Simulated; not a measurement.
# The stack of 2H-VTe2 under 1T-HfS2, upper layer turned by 180° between two gates, part 2 of 4

How does the stack of 2H-VTe2 under 1T-HfS2, upper layer turned by 180° take up charge from its gate?

Plane-wave DFT, PBEsol-D3(BJ), built-in PAW (the session's first sound run).

So far. Step 2 (Relaxation): The lattice constant a goes from 3.620 to 3.511 Å.

### Step 3. Gated layer, added electrons 0

The slab is cut off from its images along the normal. A charged sheet stands for each gate, the layer takes the opposite charge, and a barrier ahead of the sheet keeps electrons from leaking to it. The uncharged case sets the zero; a dense mesh is needed because few carriers fill a small part of the zone.

The cell differs from the one that the last finished run ended in (c 51.045 → 49.396 Å).

Input file input.yaml:

```yaml
crystal:
  lattice:
    - [3.5109049601, 0.0, 0.0]
    - [-1.7554524801, 3.0405328857, 0.0]
    - [0.0, 0.0, 49.3960485744]
  atoms:
    - { symbol: Te, position: [0.3333333333, 0.6666666667, 0.4048906861], spin: -0.04 }
    - { symbol: V, position: [0.0, 0.0, 0.4403279918], spin: 0.81 }
    - { symbol: Te, position: [0.3333333333, 0.6666666667, 0.4752764309], spin: -0.03 }
    - { symbol: S, position: [0.6666666667, 0.3333333333, 0.5350490261] }
    - { symbol: Hf, position: [0.3333333333, 0.6666666667, 0.5652570571] }
    - { symbol: S, position: [0.0, 0.0, 0.5951093139] }
  periodic: [true, true, false]
  symmetry: { detect: true }
magnetization:
  spin_polarized: true
kpoints:
  mp_grid: { grid: [36, 36, 1] }
  band_path:
    path: [[0, 0, 0], [0.5, 0, 0], [0.33333333, 0.33333333, 0], [0, 0, 0]]
    npoints: 16
hamiltonian:
  xc: pbesol
  dispersion: d3bj
scf:
  occupations: { method: fermi_dirac, width: 0.05 }
  convergence: { dr2_threshold: 1.0e-10 }
output:
  forces: true
  eigenvalues: true
  dos: { projected: true, e_range: [-3, 3], de: 0.01 }
  write_potential: true
  write_density: true
  volumetric_format: npy
  elf: true
external_charges:
  - { charge: 0, barrier: 10, axis: 3, height: 32.896, sigma: 0.25 }
  - { charge: 0, barrier: 10, axis: 3, height: 16.5, sigma: 0.25 }
```

The run is started by

```sh
dft run input.yaml --threads 4 --pin off --max-ram 12288MiB --backend cpu --events-out ev --progress --plain --runs-dir out
```

Numbers of over 12 decimals in the logs are rounded to 6 here.

Output:

```text
[...]
Crystal: 6 atoms, lattice volume = 527.304 Å³
Basis set: ecut = 420 eV, 10239 PW (Γ), exchange–correlation on 48×48×720 points (8 copies of the dense FFT grid, shifted against one another)
Bands: 51, of which v1, the nominal top of the filled ones, is band 42 counted from 1 (41 counted from 0)
Symmetry: 6 space group operations
[...]
k-points: 127 of 1296 (time reversal used)
[...]
Starting moments: Σ|m| = 0.88 μB on 3 of 6 sites
[...]
SCF iter   1: F=—  HF=-34064.345708 eV  |F-HF|=—  |Δ(HF+E_count)|=         —  Δρ=1.19e-2 (↑1.19e-2 ↓1.04e-2)  dr2=3.87e0  dr2_m=6.30e-2  M=0.511 μB ∫|m|=0.586 μB  β_m=0.30  ethr=3.10e-3  ⟨swp⟩=17.5  Hψ=93952  notcnv=0  defer=110
[...]
SCF iter  15: F=-34063.662096 eV  HF=-34063.662096 eV  |F-HF|=3.93e-10  |Δ(HF+E_count)|=   2.07e-9  Δρ=4.39e-8 (↑4.39e-8 ↓2.33e-8)  dr2=3.49e-11  dr2_m=2.98e-12  M=0.924 μB ∫|m|=1.147 μB  ethr=1.00e-12  ⟨swp⟩=24.5  Hψ=108585  notcnv=0
SCF 1 converged in 15 iterations: F = -34063.662096 eV  dr2 = 3.49e-11
[...]
NSCF: frozen V_eff on 49 k-points
SCF converged after 15 iterations
Magnetization: 0.9243 μB (41.9622 up, 41.0378 down)
Absolute magnetization: 1.1508 μB (∫|ρ↑−ρ↓|, with the PAW one-centre terms)
[...]
Per-site moments (μB) at R_I (Å): [(-0.035974, 1.104772), (0.848612, 1.098287), (-0.027056, 1.098287), (0.000656561, 1.038268), (0.00129666, 1.033987), (0.000474838, 1.033987)]
Free energy (F): -34063.662096 eV
[...]
Internal energy: -34063.646746 eV  (E = F + TS)
E sigma→0 (E₀):  -34063.654421 eV
Entropy (-TS):   -0.015350 eV (-2.558 meV/atom)
Fermi energy:    -5.170244 eV
[...]
--- Forces (eV/Å), atoms and charges each counted from 1 ---
  atom   1  Te     0.00000000    -0.00000000     0.00264612
  atom   2  V     -0.00000000     0.00000000    -0.00770566
  atom   3  Te    -0.00000000    -0.00000000     0.01534792
  atom   4  S      0.00000000    -0.00000000     0.00724714
  atom   5  Hf    -0.00000000     0.00000000    -0.00437956
  atom   6  S     -0.00000000     0.00000000    -0.00213762
  external charge   1     0.00000000     0.00000000     0.00350893
  external charge   2     0.00000000     0.00000000    -0.01452779
  max |Σ_I F_I| component, the external charges' with the atoms': 5.27e-7 eV/Å
--- Band table (eV; the first three rows and the last of 254) ---
  k-point 0 ↑: bands = [... 38 lower, -5.9558, -5.6084, -5.6084, -5.2077, -3.9925, -3.9925, -3.3855, -2.0096, ... 5 higher]
  k-point 1 ↑: bands = [... 38 lower, -5.9863, -5.6200, -5.6067, -5.2086, -3.9813, -3.9563, -3.3667, -2.0710, ... 5 higher]
  k-point 2 ↑: bands = [... 38 lower, -6.0698, -5.6543, -5.6046, -5.2129, -3.9697, -3.8553, -3.3078, -2.2579, ... 5 higher]
  k-point 126 ↓: bands = [... 38 lower, -8.1175, -7.5935, -6.0860, -4.3586, -3.5417, -3.1975, -3.0571, -2.7195, ... 5 higher]
```

Wall time 7.8 min (4 threads of Arm Neoverse V1, shared host); peak memory 4.2 GiB.

In the SCF lines HF is the Harris–Foulkes energy and dr2 the Hartree energy of the density residual, in eV; the loop may stop once dr2 is under the threshold and the program's other checks hold. Hψ counts applications of the Hamiltonian.

This step gave:

- energy at zero smearing: -34063.6544 eV
- total moment: 0.9243 μB
- site moments: -0.03597, 0.8486, -0.02706, 6.57e-4, 0.001297, 4.75e-4 μB
- potential beyond the upper barrier and gate, less the barrier, from the Fermi level: 5.318 eV

Running mean over a fixed 2.6 Å (it still follows the layers) of the planar mean; beyond a gate it holds the 10 eV model barrier. Table of electron's electrostatic potential energy less the Fermi level by z:

z (Å), electron's electrostatic potential energy less the Fermi level (eV) and a bar from the least value:
```
        4       15.0 ##############################
        6       15.0 ##############################
        8       15.0 ##############################
       10       15.0 ##############################
       12       15.0 ##############################
       14       15.0 ##############################
       16       11.9 ##########################
       18        3.9 ################
       20       -2.0 ########
       22       -5.1 ####
       24       -0.3 ##########
       26       -2.1 ########
       28       -8.6 
       30       -0.9 ##########
       32        6.8 ###################
       34       14.4 #############################
       36       15.3 ##############################
       38       15.3 ##############################
       40       15.3 ##############################
       42       15.3 ##############################
       44       15.3 ##############################
```

The density of states has structure finer than the step of the table below, so its rows give means over 0.1 eV, whole bins alone (the curve runs from -3 to 2 eV). Peaks (eV: height): total -2.85: 9.47, -2.43: 9.49, -1.09: 9.63, -0.91: 12.9, 1.10: 8.63, 1.80: 9.42, 1.97: 11.4; up -2.85: 7.23, -2.43: 6.20, -1.09: 8.34, -0.44: 3.58, 0.90: 3.74, 1.10: 7.86, 1.87: 3.44; down -2.70: 5.11, -2.41: 4.81, -1.99: 3.62, -0.91: 10.3, 0.40: 3.40, 1.80: 7.97, 1.97: 8.75.

The density of states by energy, zero at the Fermi level; means over each step; values in states/eV a cell:

| energy (eV) | total | up | down |
| --- | --- | --- | --- |
| -2.9 | 5.69 | 3.48 | 2.21 |
| -2.8 | 5.62 | 2.48 | 3.14 |
| -2.7 | 4.77 | 1.55 | 3.22 |
| -2.6 | 3.14 | 1.50 | 1.64 |
| -2.5 | 4.06 | 2.42 | 1.63 |
| -2.4 | 6.61 | 3.41 | 3.20 |
| -2.3 | 5.09 | 2.58 | 2.51 |
| -2.2 | 4.93 | 2.59 | 2.35 |
| -2.1 | 5.22 | 2.74 | 2.48 |
| -2.0 | 5.47 | 2.76 | 2.71 |
| -1.9 | 5.06 | 2.60 | 2.46 |
| -1.8 | 3.89 | 2.07 | 1.82 |
| -1.7 | 3.96 | 2.22 | 1.74 |
| -1.6 | 3.63 | 1.96 | 1.67 |
| -1.5 | 3.27 | 1.61 | 1.66 |
| -1.4 | 3.28 | 1.50 | 1.78 |
| -1.3 | 2.93 | 1.50 | 1.43 |
| -1.2 | 3.00 | 1.68 | 1.31 |
| -1.1 | 6.19 | 4.90 | 1.29 |
| -1.0 | 5.27 | 3.77 | 1.50 |
| -0.9 | 7.40 | 2.37 | 5.03 |
| -0.8 | 4.43 | 1.93 | 2.50 |
| -0.7 | 3.35 | 1.38 | 1.97 |
| -0.6 | 3.70 | 1.12 | 2.57 |
| -0.5 | 3.58 | 1.86 | 1.72 |
| -0.4 | 3.80 | 2.40 | 1.40 |
| -0.3 | 3.52 | 2.53 | 0.996 |
| -0.2 | 2.78 | 2.19 | 0.582 |
| -0.1 | 2.20 | 1.67 | 0.528 |
| 0.0 | 1.59 | 0.909 | 0.678 |
| 0.1 | 1.47 | 0.445 | 1.02 |
| 0.2 | 1.72 | 0.450 | 1.27 |
| 0.3 | 2.22 | 0.478 | 1.74 |
| 0.4 | 3.34 | 0.500 | 2.84 |
| 0.5 | 2.83 | 0.529 | 2.30 |
| 0.6 | 2.48 | 0.584 | 1.89 |
| 0.7 | 2.72 | 1.09 | 1.63 |
| 0.8 | 2.40 | 1.56 | 0.848 |
| 0.9 | 2.94 | 2.31 | 0.636 |
| 1.0 | 3.47 | 2.78 | 0.688 |
| 1.1 | 5.56 | 4.79 | 0.772 |
| 1.2 | 4.76 | 3.57 | 1.18 |
| 1.3 | 3.58 | 2.47 | 1.10 |
| 1.4 | 2.58 | 2.03 | 0.542 |
| 1.5 | 2.35 | 1.80 | 0.554 |
| 1.6 | 2.55 | 1.57 | 0.981 |
| 1.7 | 3.42 | 1.07 | 2.35 |
| 1.8 | 6.91 | 1.53 | 5.38 |
| 1.9 | 5.88 | 2.99 | 2.89 |

Projected DOS per atom over height of the atomic layer and energy from the Fermi level. Layers: Te V Te S Hf S from below.

Ten even steps from '_' (0.02 states/eV) to '@' (3.89 states/eV), each cell a mean:
```
..@@..__::__
__==____::__
__::____::__
__++____--__
__==____::__
__--____::__
__--____..__
__::____..__
__..____..__
__==________
::++..______
::--::______
======______
--++--______
..::..______
..::....__..
..::....__..
......--__--
......--__--
......--__==
::..::..__..
--..::::....
```
Columns: height of the atomic layer (Å) from 20 to 29.4 (not evenly spaced); rows upwards: energy from the Fermi level (eV) from -2.98 to 1.97.

Projected DOS per atom, spin up over height of the atomic layer and energy from the Fermi level. Layers: Te V Te S Hf S from below.

Ten even steps from '0' (0.00 states/eV) to '9' (2.21 states/eV), each cell a mean:
```
131020
020010
130020
191030
070020
020010
000010
000010
010010
061000
171000
121000
232000
474000
121000
121101
121101
121303
111203
111303
101101
322211
```
Columns: height of the atomic layer (Å) from 20 to 29.4 (not evenly spaced); rows upwards: energy from the Fermi level (eV) from -2.98 to 1.97.

Projected DOS per atom, spin down over height of the atomic layer and energy from the Fermi level. Layers: Te V Te S Hf S from below.

Ten even steps from '0' (0.00 states/eV) to '9' (3.02 states/eV), each cell a mean:
```
190010
030010
000010
000020
000010
010010
050010
030010
010000
010000
111000
222000
333000
111000
111000
111000
010101
101202
101202
101202
201101
201101
```
Columns: height of the atomic layer (Å) from 20 to 29.4 (not evenly spaced); rows upwards: energy from the Fermi level (eV) from -2.98 to 1.97.

Deep bands are left out, so band numbers here count from the lowest band kept and differ from the log's. Electronic bands along the path, in eV, zero at the Fermi level; # counts the bands kept:

| point | up #11 | up #12 | up #13 | up #14 | down #11 | down #12 | down #13 | down #14 |
| --- | --- | --- | --- | --- | --- | --- | --- | --- |
| Γ | -0.44 | -0.44 | -0.04 | 1.18 | -0.04 | -0.04 | 0.71 | 1.18 |
| halfway | -0.86 | -0.84 | -0.46 | 0.54 | -0.81 | -0.41 | 0.29 | 0.56 |
| M | -1.09 | -0.68 | -0.34 | -0.03 | -0.93 | -0.24 | -0.03 | -0.02 |
| halfway | -2.12 | -1.08 | -0.12 | 0.82 | -2.01 | -0.91 | 0.56 | 0.98 |
| K | -2.54 | -1.11 | 0.05 | 0.65 | -2.42 | -0.92 | 0.81 | 1.63 |
| halfway | -1.31 | -0.62 | -0.36 | 1.07 | -1.03 | -0.54 | 0.41 | 1.34 |
| Γ | -0.44 | -0.44 | -0.04 | 1.18 | -0.04 | -0.04 | 0.71 | 1.18 |

Spin density in the ca plane at fractional y = 0.667, with atoms of Te and Hf within 0.2 Å of it.

Ten even steps from '0' (-0.011 e/Å³) to '9' (0.056 e/Å³), each cell a mean:
```
11111111111259842111111111111111111111111111
11111111111259942111111111111111111111111111
11111111111247742111111111111111111111111111
11111111000134421000111111111111111111111111
11111111110012210011121111111111111111111111
11111111110001100111221111111111111111111111
11111111110011100111221111111111111111111111
11111111100123310001111111111111111111111111
11111111001235531100111111111111111111111111
```
Columns run along c (16.0 Å, from fractional 0.34 to 0.67 of the cell), rows up along a (3.5 Å). Atoms in or near the plane, at fractional coordinates: Te at (0.40, 0.33), Te at (0.48, 0.33), Hf at (0.57, 0.33).

Valence density in the ca plane at fractional y = 0.667, with atoms of Te and Hf within 0.2 Å of it. It is the smooth field of the valence electrons, not physical close to the nuclei.

Ten steps, logarithmic in the rise over the least value, from '0' (0 e/Å³) to '9' (29 e/Å³), each cell a mean:
```
00000000111111111110000001111111111110000000
00000000001111111100000001221111112110000000
00000001111111111111100001111111111110000000
00000012232111112232210000111233211100000000
00000124664211112566310000013687521000000000
00000126886311113787521000014899730000000000
00000125776211113687421000013799620000000000
00000013443211112344210000012465311000000000
00000011221111111221100001111122111100000000
```
Columns run along c (16.0 Å, from fractional 0.34 to 0.67 of the cell), rows up along a (3.5 Å). Atoms in or near the plane, at fractional coordinates: Te at (0.40, 0.33), Te at (0.48, 0.33), Hf at (0.57, 0.33).

ELF in the ca plane at fractional y = 0.667, with atoms of Te and Hf within 0.2 Å of it. It is the smooth field of the valence electrons, not physical close to the nuclei.

Ten even steps from '0' (0.00) to '9' (0.84), each cell a mean:
```
00000000000000001234553101135443102689974225
00000000000000000122332111123321002699985236
00000000000000124566665211356665311588862113
00000000000002478875567523676567730246523442
00000000000024799752135533653126861012138997
00000000000025899730014533540104782000059999
00000000000025899730025533541015872001049998
00000000000013689864356533664346851124225874
00000000000001247776676312476667611368742112
```
Columns run along c (16.0 Å, from fractional 0.26 to 0.58 of the cell), rows up along a (3.5 Å). Atoms in or near the plane, at fractional coordinates: Te at (0.40, 0.33), Te at (0.48, 0.33), Hf at (0.57, 0.33).

There is no gap.

### Step 4. Gated layer, added electrons 0.5×10¹³ per cm²

Changes to input.yaml since step 3:

```diff
@@ -16,2 +16,3 @@
   spin_polarized: true
+total_charge: -0.005338
 kpoints:
@@ -30,3 +31,2 @@
   eigenvalues: true
-  dos: { projected: true, e_range: [-3, 3], de: 0.01 }
   write_potential: true
@@ -34,5 +34,6 @@
   volumetric_format: npy
-  elf: true
 external_charges:
   - { charge: 0, barrier: 10, axis: 3, height: 32.896, sigma: 0.25 }
+  - { charge: 0.002669, axis: 3, height: 34.396, sigma: 0.5 }
   - { charge: 0, barrier: 10, axis: 3, height: 16.5, sigma: 0.25 }
+  - { charge: 0.002669, axis: 3, height: 15.0, sigma: 0.5 }
```

Output:

```text
[...]
Crystal: 6 atoms, lattice volume = 527.304 Å³
Basis set: ecut = 420 eV, 10239 PW (Γ), exchange–correlation on 48×48×720 points (8 copies of the dense FFT grid, shifted against one another)
Bands: 51, of which v1, the nominal top of the filled ones, is band 42 counted from 1 (41 counted from 0)
Symmetry: 6 space group operations
[...]
k-points: 127 of 1296 (time reversal used)
[...]
Starting moments: Σ|m| = 0.88 μB on 3 of 6 sites
[...]
SCF iter   1: F=—  HF=-34064.371208 eV  |F-HF|=—  |Δ(HF+E_count)|=         —  Δρ=1.19e-2 (↑1.19e-2 ↓1.03e-2)  dr2=3.87e0  dr2_m=6.29e-2  M=0.512 μB ∫|m|=0.587 μB  β_m=0.30  ethr=3.10e-3  ⟨swp⟩=17.6  Hψ=93950  notcnv=0  defer=114
[...]
SCF iter  15: F=-34063.689254 eV  HF=-34063.689254 eV  |F-HF|=3.49e-10  |Δ(HF+E_count)|=   2.18e-9  Δρ=5.18e-8 (↑5.18e-8 ↓2.84e-8)  dr2=6.30e-11  dr2_m=2.81e-12  M=0.925 μB ∫|m|=1.149 μB  ethr=1.00e-12  ⟨swp⟩=24.5  Hψ=108868  notcnv=0
SCF 1 converged in 15 iterations: F = -34063.689254 eV  dr2 = 6.30e-11
[...]
SCF converged after 15 iterations
Magnetization: 0.9252 μB (41.9653 up, 41.0401 down)
Absolute magnetization: 1.1519 μB (∫|ρ↑−ρ↓|, with the PAW one-centre terms)
[...]
Per-site moments (μB) at R_I (Å): [(-0.036073, 1.104772), (0.849195, 1.098287), (-0.026994, 1.098287), (0.000693259, 1.038268), (0.00135684, 1.033987), (0.000508228, 1.033987)]
Free energy (F): -34063.689254 eV
[...]
Internal energy: -34063.673916 eV  (E = F + TS)
E sigma→0 (E₀):  -34063.681585 eV
Entropy (-TS):   -0.015338 eV (-2.556 meV/atom)
Fermi energy:    -4.992307 eV
[...]
--- Forces (eV/Å), atoms and charges each counted from 1 ---
  atom   1  Te     0.00000000    -0.00000000     0.00549299
  atom   2  V     -0.00000000     0.00000000    -0.00887232
  atom   3  Te     0.00000000    -0.00000000     0.01390943
  atom   4  S      0.00000000    -0.00000000     0.00941984
  atom   5  Hf    -0.00000000     0.00000000    -0.01393209
  atom   6  S     -0.00000000     0.00000000     0.00525478
  external charge   1     0.00000000     0.00000000     0.00360782
  external charge   2     0.00000000     0.00000000    -0.00006033
  external charge   3     0.00000000     0.00000000    -0.01487888
  external charge   4     0.00000000     0.00000000     0.00006019
  max |Σ_I F_I| component, the external charges' with the atoms': 1.44e-6 eV/Å
--- Band table (eV; the first three rows and the last of 254) ---
  k-point 0 ↑: bands = [... 38 lower, -5.7827, -5.4323, -5.4323, -5.0328, -3.8181, -3.8181, -3.2129, -1.8340, ... 5 higher]
  k-point 1 ↑: bands = [... 38 lower, -5.8131, -5.4439, -5.4308, -5.0337, -3.8069, -3.7819, -3.1942, -1.8958, ... 5 higher]
  k-point 2 ↑: bands = [... 38 lower, -5.8966, -5.4782, -5.4293, -5.0378, -3.7955, -3.6810, -3.1353, -2.0840, ... 5 higher]
  k-point 126 ↓: bands = [... 38 lower, -7.9459, -7.4201, -5.9119, -4.1822, -3.3648, -3.0226, -2.8826, -2.5435, ... 5 higher]
```

Elapsed: 7.6 min, on 4 threads; peak memory 4.2 GiB; 30 min of CPU time.

This step gave:

* energy at zero smearing: -34063.6816 eV
* total moment: 0.9252 μB
* site moments: -0.03607, 0.8492, -0.02699, 6.93e-4, 0.001357, 5.08e-4 μB
* potential beyond the upper barrier and gate, less the barrier, from the Fermi level: 5.131 eV

Deep bands are left out, so band numbers here count from the lowest band kept and differ from the log's. Electronic bands along the path, in eV, zero at the Fermi level; # counts the bands kept:

| point | up #11 | up #12 | up #13 | up #14 | down #11 | down #12 | down #13 | down #14 |
| --- | --- | --- | --- | --- | --- | --- | --- | --- |
| Γ | -0.44 | -0.44 | -0.04 | 1.17 | -0.04 | -0.04 | 0.71 | 1.18 |
| halfway | -0.86 | -0.85 | -0.47 | 0.53 | -0.82 | -0.41 | 0.29 | 0.56 |
| M | -1.09 | -0.68 | -0.34 | -0.03 | -0.94 | -0.24 | -0.03 | -0.02 |
| halfway | -2.12 | -1.08 | -0.12 | 0.82 | -2.01 | -0.91 | 0.56 | 0.98 |
| K | -2.54 | -1.11 | 0.05 | 0.64 | -2.43 | -0.92 | 0.81 | 1.63 |
| halfway | -1.32 | -0.63 | -0.36 | 1.07 | -1.03 | -0.54 | 0.41 | 1.33 |
| Γ | -0.44 | -0.44 | -0.04 | 1.17 | -0.04 | -0.04 | 0.71 | 1.18 |

Against the uncharged case this takes +0.18 V.

### Step 5. Gated layer, added electrons -0.5×10¹³ per cm²

Changes to input.yaml since step 4:

```diff
@@ -16,3 +16,3 @@
   spin_polarized: true
-total_charge: -0.005338
+total_charge: 0.005338
 kpoints:
@@ -36,4 +36,4 @@
   - { charge: 0, barrier: 10, axis: 3, height: 32.896, sigma: 0.25 }
-  - { charge: 0.002669, axis: 3, height: 34.396, sigma: 0.5 }
+  - { charge: -0.002669, axis: 3, height: 34.396, sigma: 0.5 }
   - { charge: 0, barrier: 10, axis: 3, height: 16.5, sigma: 0.25 }
-  - { charge: 0.002669, axis: 3, height: 15.0, sigma: 0.5 }
+  - { charge: -0.002669, axis: 3, height: 15.0, sigma: 0.5 }
```

Output:

```text
[...]
Crystal: 6 atoms, lattice volume = 527.304 Å³
Basis set: ecut = 420 eV, 10239 PW (Γ), exchange–correlation on 48×48×720 points (8 copies of the dense FFT grid, shifted against one another)
Bands: 51, of which v1, the nominal top of the filled ones, is band 41 counted from 1 (40 counted from 0)
Symmetry: 6 space group operations
[...]
k-point 0 ↑: bands = [... 37 lower, -6.1291, -6.1291, -5.7848, -5.7848, -5.3829, -4.1671, -4.1671, -3.5581, ... 6 higher]
  k-point 1 ↑: bands = [... 37 lower, -6.2034, -6.1595, -5.7964, -5.7829, -5.3838, -4.1558, -4.1308, -3.5394, ... 6 higher]
  k-point 2 ↑: bands = [... 37 lower, -6.3451, -6.2431, -5.8307, -5.7801, -5.3882, -4.1441, -4.0298, -3.4803, ... 6 higher]
  k-point 126 ↓: bands = [... 37 lower, -8.2967, -8.2879, -7.7670, -6.2602, -4.5353, -3.7188, -3.3727, -3.2317, ... 6 higher]
[key lines of the parts left out:]
SCF converged after 14 iterations
Magnetization: 0.9233 μB (41.9590 up, 41.0357 down)
Free energy (F): -34063.634056 eV
Fermi energy:    -5.348436 eV
```

Run time: 7.8 min. Hardware: 4 threads; peak memory 4.2 GiB; 30 min of CPU time.

Deep bands are left out, so band numbers here count from the lowest band kept and differ from the log's. Electronic bands along the path, in eV, zero at the Fermi level; # counts the bands kept:

| point | up #11 | up #12 | up #13 | up #14 | down #11 | down #12 | down #13 | down #14 |
| --- | --- | --- | --- | --- | --- | --- | --- | --- |
| Γ | -0.44 | -0.44 | -0.03 | 1.18 | -0.03 | -0.03 | 0.72 | 1.18 |
| halfway | -0.85 | -0.84 | -0.46 | 0.54 | -0.81 | -0.41 | 0.29 | 0.56 |
| M | -1.09 | -0.68 | -0.33 | -0.02 | -0.93 | -0.24 | -0.03 | -0.01 |
| halfway | -2.11 | -1.08 | -0.12 | 0.82 | -2.01 | -0.90 | 0.56 | 0.99 |
| K | -2.53 | -1.11 | 0.05 | 0.65 | -2.42 | -0.91 | 0.81 | 1.63 |
| halfway | -1.31 | -0.62 | -0.36 | 1.08 | -1.03 | -0.53 | 0.41 | 1.34 |
| Γ | -0.44 | -0.44 | -0.03 | 1.18 | -0.03 | -0.03 | 0.72 | 1.18 |

Against the uncharged case this takes -0.18 V.

(Continued in part 3 of 4.)

[Logs are printed without paths, hosts, clocks, repeated set-up lines and the standing remarks that a program may print on its own settings, such as how far it seeks lower states.]

[Hosts, paths, dates, database ids (printed as entryN), source tags and the programs' standing remarks are cut or masked in the printed files.]

[Maps of the electrostatic potential energy from the program leave out the sawtooth potential of an applied field or a dipole correction, so their vacuum need not be flat; planar profiles and work functions include it.]
